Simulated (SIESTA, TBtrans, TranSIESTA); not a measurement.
## Green-function transport: CO in line between two In chains (relaxed at zero bias, lead layers held)

How does CO in line between two In chains (relaxed at zero bias, lead layers held) carry current as the voltage rises? The current runs along the third cell vector; the first and last atoms are layers of the leads.

Main program and level: SIESTA 5.4.2, TranSIESTA 5.4.2 and TBtrans 5.4.2; PBE, numerical atomic orbitals (SZP), PseudoDojo norm-conserving files converted to PSML; Green functions with half-infinite leads, in the first sound run; inputs show where later runs differ.

**1. The starting structure**

The cell holds 12 atoms: 10 In, 1 C and 1 O. Its edges and angles: a = 9.000 Å, b = 9.000 Å, c = 31.691 Å, α = 90.0°, β = 90.0°, γ = 90.0°. Regions: left electrode layer, 3 atoms (3 In); scattering region, 6 atoms (4 In, 1 C and 1 O); right electrode layer, 3 atoms (3 In). Vacuum lies along a and b. The structure's axis is c.

As a file:

```cif
data_structure
_symmetry_space_group_name_H-M 'P 1'
_symmetry_Int_Tables_number 1
_cell_length_a 9.0000
_cell_length_b 9.0000
_cell_length_c 31.6913
_cell_angle_alpha 90.000
_cell_angle_beta 90.000
_cell_angle_gamma 90.000
_cell_volume 2567.00
loop_
_atom_site_label
_atom_site_type_symbol
_atom_site_fract_x
_atom_site_fract_y
_atom_site_fract_z
_atom_site_occupancy
In1 In 0.50000 0.50000 0.04654 1
In2 In 0.50000 0.50000 0.13963 1
In3 In 0.50000 0.50000 0.23271 1
In4 In 0.50000 0.50000 0.32580 1
In5 In 0.50000 0.50000 0.41888 1
C6 C 0.50000 0.50000 0.48344 1
O7 O 0.50000 0.50000 0.52004 1
In8 In 0.50000 0.50000 0.58112 1
In9 In 0.50000 0.50000 0.67420 1
In10 In 0.50000 0.50000 0.76729 1
In11 In 0.50000 0.50000 0.86037 1
In12 In 0.50000 0.50000 0.95346 1
```

**2. Relaxing the channel**

The cell was put together by a script, and a conductance hangs on how the channel binds, so the channel relaxes first, in a cell of fixed length. The input lists the atoms that are held; the electrode layers are among them, since they must match the electrode run.

RELAX.fdf reads:

```
SystemLabel RELAX
NumberOfAtoms 12
NumberOfSpecies 3
%block ChemicalSpeciesLabel
  1 49 In
  2 6 C
  3 8 O
%endblock ChemicalSpeciesLabel
LatticeConstant 1.0 Ang
%block LatticeVectors
  9.000000 0.000000 0.000000
  0.000000 9.000000 0.000000
  0.000000 0.000000 31.691300
%endblock LatticeVectors
AtomicCoordinatesFormat Ang
%block AtomicCoordinatesAndAtomicSpecies
  4.500000 4.500000 1.475000 1
  4.500000 4.500000 4.425000 1
  4.500000 4.500000 7.375000 1
  4.500000 4.500000 10.325000 1
  4.500000 4.500000 13.275000 1
  4.500000 4.500000 15.320700 2
  4.500000 4.500000 16.480700 3
  4.500000 4.500000 18.416300 1
  4.500000 4.500000 21.366300 1
  4.500000 4.500000 24.316300 1
  4.500000 4.500000 27.266300 1
  4.500000 4.500000 30.216300 1
%endblock AtomicCoordinatesAndAtomicSpecies
XC.Functional GGA
XC.Authors PBE
PAO.BasisSize DZP
PAO.EnergyShift 0.01 Ry
PAO.SplitNorm 0.15
Mesh.Cutoff 300 Ry
ElectronicTemperature 800 K
Spin non-polarized
MaxSCFIterations 100
SCF.MustConverge false
SCF.DM.Tolerance 0.0002
SCF.H.Tolerance 0.002 eV
SCF.Mixer.Method Pulay
SCF.Mixer.Weight 0.1
SCF.Mixer.History 10
WriteMullikenPop 1
%block kgrid.MonkhorstPack
  1 0 0 0.0
  0 1 0 0.0
  0 0 3 0.0
%endblock kgrid.MonkhorstPack
MD.TypeOfRun Broyden
MD.Steps 40
MD.MaxForceTol 0.05 eV/Ang
MD.MaxDispl 0.15 Ang
Geometry.Must.Converge false
WriteForces true
WriteMDXmol true
%block Geometry.Constraints
  atom [1 -- 3]
  atom [10 -- 12]
%endblock Geometry.Constraints
```

Launch:

```console
$ OMP_NUM_THREADS=1 mpirun -n 4 siesta RELAX.fdf > relax.out
```

Log:

```text
[set-up: chosen lines alone; mixer, timer, moment and ruler lines and repeats of a warning are left out throughout]
                           *  WELCOME TO SIESTA  *
reinit: Reading from file RELAX.fdf
reinit: System Label: RELAX
Semicore shell(s) with 10 electrons included in the valence for In
%block PAO.Basis                 # Define Basis set
# WARNING: This information might be incomplete!
In                    4                    # Species label, number of l-shells
 n=5   0   2                         # n, l, Nzeta
   6.130      4.466
   1.000      1.000
 n=5   1   2                         # n, l, Nzeta
   8.345      6.217
   1.000      1.000
 n=4   2   1                         # n, l, Nzeta
   3.597
   1.000
 n=5   2   1                         # n, l, Nzeta
   8.345
   1.000
C                     2                    # Species label, number of l-shells
 n=2   0   2                         # n, l, Nzeta
   4.484      3.048
   1.000      1.000
 n=2   1   2 P   1                   # n, l, Nzeta, Polarization, NzetaPol
   5.436      3.692
   1.000      1.000
O                     2                    # Species label, number of l-shells
 n=2   0   2                         # n, l, Nzeta
   3.532      2.299
   1.000      1.000
 n=2   1   2 P   1                   # n, l, Nzeta, Polarization, NzetaPol
   4.300      2.782
   1.000      1.000
%endblock PAO.Basis
siesta: System type = chain
initatomlists: Number of atoms, orbitals, and projectors:     12   206   201
redata: Spin configuration                          = none
redata: Mesh Cutoff                                 =   300.0000 Ry
redata: Max. number of SCF Iter                     =      100
Total number of electrons:   140.000000
siesta: k-grid: Number of k-points = 2
  [ 1 -- 3 ]
  [ 10 -- 12 ]
                        Begin Broyden opt. move =      0
Attempting to read DM from file... Failed...
InitMesh: MESH = 96 x 96 x 360 = 3317760
InitMesh: Mesh cutoff (required, used) =   300.000   314.456 Ry
[...]
iscf     Eharris(eV)        E_KS(eV)     FreeEng(eV)     dDmax    Ef(eV) dHmax(eV)
   scf:    1   -18625.138322   -18651.541933   -18651.884316  1.019512 -2.927888 22.288543
   scf:    2   -18476.055141   -18616.146032   -18616.367469  0.592611 -2.991511 31.175903
   scf:    3   -18609.643083   -18658.159519   -18658.503052  0.372982 -2.976296 12.698678
   scf:    4   -18668.091448   -18667.199054   -18667.573971  0.166990 -3.004641  2.770151
   scf:    5   -18666.704695   -18667.254352   -18667.635690  0.054275 -3.033417  2.949180
   scf:    6   -18666.812385   -18667.346057   -18667.725100  0.043662 -3.049882  2.766281
   scf:    7   -18667.176967   -18667.559070   -18667.928776  0.047137 -3.103429  2.254176
   scf:    8   -18667.640225   -18667.756239   -18668.128232  0.049406 -3.204632  1.396267
   scf:    9   -18667.683851   -18667.807576   -18668.175427  0.025979 -3.244594  0.740251
   scf:   10   -18667.847535   -18667.836815   -18668.206059  0.009949 -3.244698  0.234259
   scf:   11   -18667.716549   -18667.804977   -18668.178272  0.015928 -3.243943  0.873956
   scf:   12   -18667.659176   -18667.802304   -18668.170653  0.025105 -3.243637  1.065208
[... 344 or more further cycles, with the geometry moves between them ...]
   scf:    2   -18480.300214   -18606.701790   -18606.782210  0.279460 -3.317250 28.743685
   scf:    3   -18670.584970   -18668.873507   -18669.250047  0.276476 -3.310018  0.487819
   scf:    4   -18668.886462   -18668.884200   -18669.261671  0.003589 -3.310509  0.209504
   scf:    5   -18668.885826   -18668.885061   -18669.262709  0.000577 -3.310531  0.172919
   scf:    6   -18668.883118   -18668.886149   -18669.264884  0.003312 -3.310705  0.068214
   scf:    7   -18668.886329   -18668.886256   -18669.264936  0.000403 -3.310730  0.054034
   scf:    8   -18668.886767   -18668.886681   -18669.265144  0.000950 -3.310684  0.014206
   scf:    9   -18668.886306   -18668.886531   -18669.265135  0.000513 -3.310687  0.019073
   scf:   10   -18668.886704   -18668.886678   -18669.265121  0.000580 -3.310615  0.021425
   scf:   11   -18668.886312   -18668.886545   -18669.265145  0.000533 -3.310616  0.014083
   scf:   12   -18668.886635   -18668.886592   -18669.265157  0.000116 -3.310608  0.006129
   scf:   13   -18668.886643   -18668.886619   -18669.265160  0.000085 -3.310607  0.000114
SCF Convergence by DM+H criterion
max |DM_out - DM_in|         :     0.0000846348
max |H_out - H_in|      (eV) :     0.0001136426
SCF cycle converged after 13 iterations
[...]
siesta: E_KS(eV) =           -18668.8866
[...]
Max    0.007308    constrained
[...]
outcoor: Relaxed atomic coordinates (Ang):
[...]
siesta: Final energy (eV):
siesta:  Band Struct. =   -2115.298566
siesta:       Kinetic =   11808.111771
siesta:       Hartree =   12281.098725
siesta:         Edftu =       0.000000
siesta:       Eso     =       0.000000
siesta:    Ext. field =       0.000000
siesta:         Exch. =   -5280.468378
siesta:         Corr. =    -330.758186
siesta:     Bulk bias =       0.000000
siesta:   Exch.-corr. =   -5611.226564
siesta:  Ion-electron =  -35166.692691
siesta:       Ion-ion =   -1980.177859
siesta:       Ekinion =       0.000000
siesta: D3 dispersion =       0.000000
siesta:         Total =  -18668.886619
siesta:         Fermi =      -3.310607
siesta: Atomic forces (eV/Ang):
siesta:      1   -0.000000   -0.000000   -0.194291
siesta:      2    0.000001    0.000000   -0.049596
siesta:      3    0.000000   -0.000000   -0.290435
siesta:      4   -0.000001   -0.000000    0.002587
siesta:      5    0.000002    0.000001    0.001192
siesta:      6   -0.000002   -0.000001    0.005616
siesta:      7    0.000001    0.000000   -0.007308
siesta:      8   -0.000000    0.000000    0.001421
siesta:      9   -0.000000   -0.000000    0.001880
siesta:     10    0.000000    0.000000    0.786103
siesta:     11   -0.000000   -0.000000   -0.147670
siesta:     12    0.000000   -0.000000   -0.113462
siesta: ----------------------------------------
siesta:    Tot   -0.000001    0.000000   -0.003962
[...]
WARNING: BASIS_ENTHALPY and BASIS_HARRIS_ENTHALPY files are deprecated. They will be removed in future releases.
[...]
Mulliken Atomic Populations:
Atom #   charge [q] valence [e]  Species
     1    -0.001204   13.001204  In
     2     0.010501   12.989499  In
     3    -0.000002   13.000002  In
     4    -0.105564   13.105564  In
     5     0.048106   12.951894  In
     6    -0.199900    4.199900  C
     7     0.202353    5.797647  O
     8     0.169645   12.830355  In
     9    -0.101016   13.101016  In
    10    -0.030570   13.030570  In
    11     0.006906   12.993094  In
    12     0.000743   12.999257  In
--------------------
 Total     0.000000
[...]
Job completed
Job completed
```

Elapsed: 10 min, on 4 MPI ranks of Arm Neoverse V1, shared host; peak memory 1.4 GiB.

Relaxation path (22 of 25):

| step | energy less that of the first step (eV) |
| --- | --- |
| 1 | 0.0000 |
| 2 | -0.0442 |
| 3 | -0.5954 |
| 4 | -0.7262 |
| 6 | -0.7435 |
| 7 | -0.6526 |
| 8 | -0.8940 |
| 9 | -0.9414 |
| 10 | -0.8507 |
| 11 | -0.5895 |
| 12 | -0.9566 |
| 14 | -0.9928 |
| 15 | -1.0067 |
| 16 | -1.0135 |
| 17 | -1.0147 |
| 18 | -1.0164 |
| 19 | -1.0145 |
| 20 | -1.0111 |
| 22 | -1.0113 |
| 23 | -1.0210 |
| 24 | -1.0439 |
| 25 | -1.0462 |

The atoms that moved most (Å):

| atom | dx | dy | dz | length |
| --- | --- | --- | --- | --- |
| In5 | 0.000 | 0.000 | -0.463 | 0.463 |
| C6 | 0.000 | 0.000 | -0.418 | 0.418 |
| O7 | 0.000 | 0.000 | -0.377 | 0.377 |
| In8 | 0.000 | 0.000 | 0.204 | 0.204 |
| In9 | 0.000 | 0.000 | 0.186 | 0.186 |
| In4 | 0.000 | 0.000 | -0.173 | 0.173 |

The relaxed structure:

```xyz
12
Lattice="9.0000 0.0000 0.0000 0.0000 9.0000 0.0000 0.0000 0.0000 31.6913" Properties=species:S:1:pos:R:3
In    4.5000    4.5000    1.4750
In    4.5000    4.5000    4.4250
In    4.5000    4.5000    7.3750
In    4.5000    4.5000   10.1523
In    4.5000    4.5000   12.8119
C     4.5000    4.5000   14.9030
O     4.5000    4.5000   16.1033
In    4.5000    4.5000   18.6203
In    4.5000    4.5000   21.5522
In    4.5000    4.5000   24.3163
In    4.5000    4.5000   27.2663
In    4.5000    4.5000   30.2163
```

Numbers from this step:

```yaml
free_energy: -18669.2652 eV
fermi_energy: -3.311 eV
orbitals: 206
largest_force_component_on_a_free_atom: 0.007308 eV/Å
geometry_steps: 26
```

The path lists 25 of the run's 26 geometries; the energy of the last one is missing from the table. From the first geometry to the last the energy changes by -1.05 eV.

**3. One principal layer of the lead**

This step: PBE, numerical atomic orbitals (SZP), PseudoDojo norm-conserving files converted to PSML; periodic bulk run (SIESTA 5.4.2).

System of this step: principal layer of the lead. The cell holds 3 atoms: 3 In. Cell: a = 9.000 Å, b = 9.000 Å, c = 8.850 Å, α = 90.0°, β = 90.0°, γ = 90.0°. Vacuum lies along a and b. The structure's axis is c.

First the electrode alone: a periodic run of one principal layer, saved for the self-energies. Its Fermi level is the reference for all that follows.

ELEC.fdf reads:

```
SystemLabel ELEC
NumberOfAtoms 3
NumberOfSpecies 3
%block ChemicalSpeciesLabel
  1 49 In
  2 6 C
  3 8 O
%endblock ChemicalSpeciesLabel
LatticeConstant 1.0 Ang
%block LatticeVectors
  9.000000 0.000000 0.000000
  0.000000 9.000000 0.000000
  0.000000 0.000000 8.850000
%endblock LatticeVectors
AtomicCoordinatesFormat Ang
%block AtomicCoordinatesAndAtomicSpecies
  4.500000 4.500000 1.475000 1
  4.500000 4.500000 4.425000 1
  4.500000 4.500000 7.375000 1
%endblock AtomicCoordinatesAndAtomicSpecies
XC.Functional GGA
XC.Authors PBE
PAO.BasisSize SZP
PAO.EnergyShift 0.01 Ry
PAO.SplitNorm 0.15
Mesh.Cutoff 300 Ry
ElectronicTemperature 300 K
Spin non-polarized
MaxSCFIterations 200
SCF.MustConverge true
SCF.DM.Tolerance 0.0001
SCF.H.Tolerance 0.001 eV
SCF.Mixer.Method Pulay
SCF.Mixer.Weight 0.1
SCF.Mixer.History 10
WriteMullikenPop 1
%block kgrid.MonkhorstPack
  1 0 0 0.0
  0 1 0 0.0
  0 0 34 0.0
%endblock kgrid.MonkhorstPack
Diag.ParallelOverK true
TS.HS.Save true
TS.DE.Save true
```

Launch:

```console
$ OMP_NUM_THREADS=1 mpirun -n 4 siesta ELEC.fdf > main.lead.out
```

Log:

```text
[set-up: chosen lines alone; mixer, timer, moment and ruler lines and repeats of a warning are left out throughout]
                           *  WELCOME TO SIESTA  *
reinit: Reading from file ELEC.fdf
reinit: System Label: ELEC
Semicore shell(s) with 10 electrons included in the valence for In
%block PAO.Basis                 # Define Basis set
# WARNING: This information might be incomplete!
In                    4                    # Species label, number of l-shells
 n=5   0   1                         # n, l, Nzeta
   6.130
   1.000
 n=5   1   1                         # n, l, Nzeta
   8.345
   1.000
 n=4   2   1                         # n, l, Nzeta
   3.597
   1.000
 n=5   2   1                         # n, l, Nzeta
   8.345
   1.000
C                     2                    # Species label, number of l-shells
 n=2   0   1                         # n, l, Nzeta
   4.484
   1.000
 n=2   1   1 P   1                   # n, l, Nzeta, Polarization, NzetaPol
   5.436
   1.000
O                     2                    # Species label, number of l-shells
 n=2   0   1                         # n, l, Nzeta
   3.532
   1.000
 n=2   1   1 P   1                   # n, l, Nzeta, Polarization, NzetaPol
   4.300
   1.000
%endblock PAO.Basis
siesta: System type = chain
initatomlists: Number of atoms, orbitals, and projectors:      3    42    54
redata: Spin configuration                          = none
redata: Mesh Cutoff                                 =   300.0000 Ry
redata: Max. number of SCF Iter                     =      200
Total number of electrons:    39.000000
siesta: k-grid: Number of k-points = 18
Attempting to read DM from file... Failed...
InitMesh: MESH = 96 x 96 x 96 = 884736
InitMesh: Mesh cutoff (required, used) =   300.000   314.456 Ry
[...]
iscf     Eharris(eV)        E_KS(eV)     FreeEng(eV)     dDmax    Ef(eV) dHmax(eV)
   scf:    1    -5419.145325    -5417.007343    -5417.022676  0.490907 -2.887629  2.808685
   scf:    2    -5417.092240    -5417.050146    -5417.065614  0.008438 -2.951661  2.442695
   scf:    3    -5417.284410    -5417.183183    -5417.199599  0.052828 -3.388835  0.046139
   scf:    4    -5417.183153    -5417.183168    -5417.199590  0.000135 -3.390676  0.049991
   scf:    5    -5417.183362    -5417.183272    -5417.199719  0.001762 -3.368433  0.014121
   scf:    6    -5417.183287    -5417.183280    -5417.199721  0.000163 -3.370255  0.005380
   scf:    7    -5417.183300    -5417.183290    -5417.199722  0.000162 -3.372884  0.001634
mix: Pulay -- inversion failed, > SVD [rank/size] 3 / 6
   scf:    8    -5417.183289    -5417.183289    -5417.199722  0.000030 -3.372579  0.000088
SCF Convergence by DM+H criterion
max |DM_out - DM_in|         :     0.0000302120
max |H_out - H_in|      (eV) :     0.0000880631
SCF cycle converged after 8 iterations
[...]
siesta: E_KS(eV) =            -5417.1833
[...]
Max    0.000000    constrained
[...]
siesta: Final energy (eV):
siesta:  Band Struct. =    -597.001111
siesta:       Kinetic =    3424.369787
siesta:       Hartree =    3417.040900
siesta:         Edftu =       0.000000
siesta:       Eso     =       0.000000
siesta:    Ext. field =       0.000000
siesta:         Exch. =   -1536.913522
siesta:         Corr. =     -95.677772
siesta:     Bulk bias =       0.000000
siesta:   Exch.-corr. =   -1632.591295
siesta:  Ion-electron =   -9916.201020
siesta:       Ion-ion =    -709.801661
siesta:       Ekinion =       0.000000
siesta: D3 dispersion =       0.000000
siesta:         Total =   -5417.183289
siesta:         Fermi =      -3.372579
[...]
WARNING: BASIS_ENTHALPY and BASIS_HARRIS_ENTHALPY files are deprecated. They will be removed in future releases.
[...]
Mulliken Atomic Populations:
Atom #   charge [q] valence [e]  Species
     1     0.000000   13.000000  In
     2     0.000000   13.000000  In
     3    -0.000000   13.000000  In
--------------------
 Total    -0.000000
[...]
Job completed
Job completed
```

The job ended after 4.5 s (4 MPI ranks; peak memory 0.81 GiB).

Numbers from this step:

```yaml
free_energy: -5417.1997 eV
fermi_energy: -3.373 eV
orbitals: 42
largest_coupling_past_the_next_principal_layer: 0 eV
```

SIESTA lists orbital radii in bohr. The longest on the lead's atoms, 8.35 bohr, is 4.42 Å, so two such orbitals overlap up to 8.83 Å; the nearest atoms of layers two apart are 11.80 Å apart. The projectors of the pseudopotentials let the Hamiltonian reach a little farther than the overlap.

The open system couples each principal layer to its neighbours alone. The stored Hamiltonian has no element past the next layer.

(Part 1 of 5 ends here.)

[Logs are printed without paths, hosts, clocks, repeated set-up lines and the standing remarks that a program may print on its own settings, such as how far it seeks lower states.]

[Hosts, paths, dates, database ids (printed as entryN), source tags and the programs' standing remarks are cut or masked in the printed files.]

[The hand estimate by Mott's formula is printed only where it lies within 25 % of the full integral.]
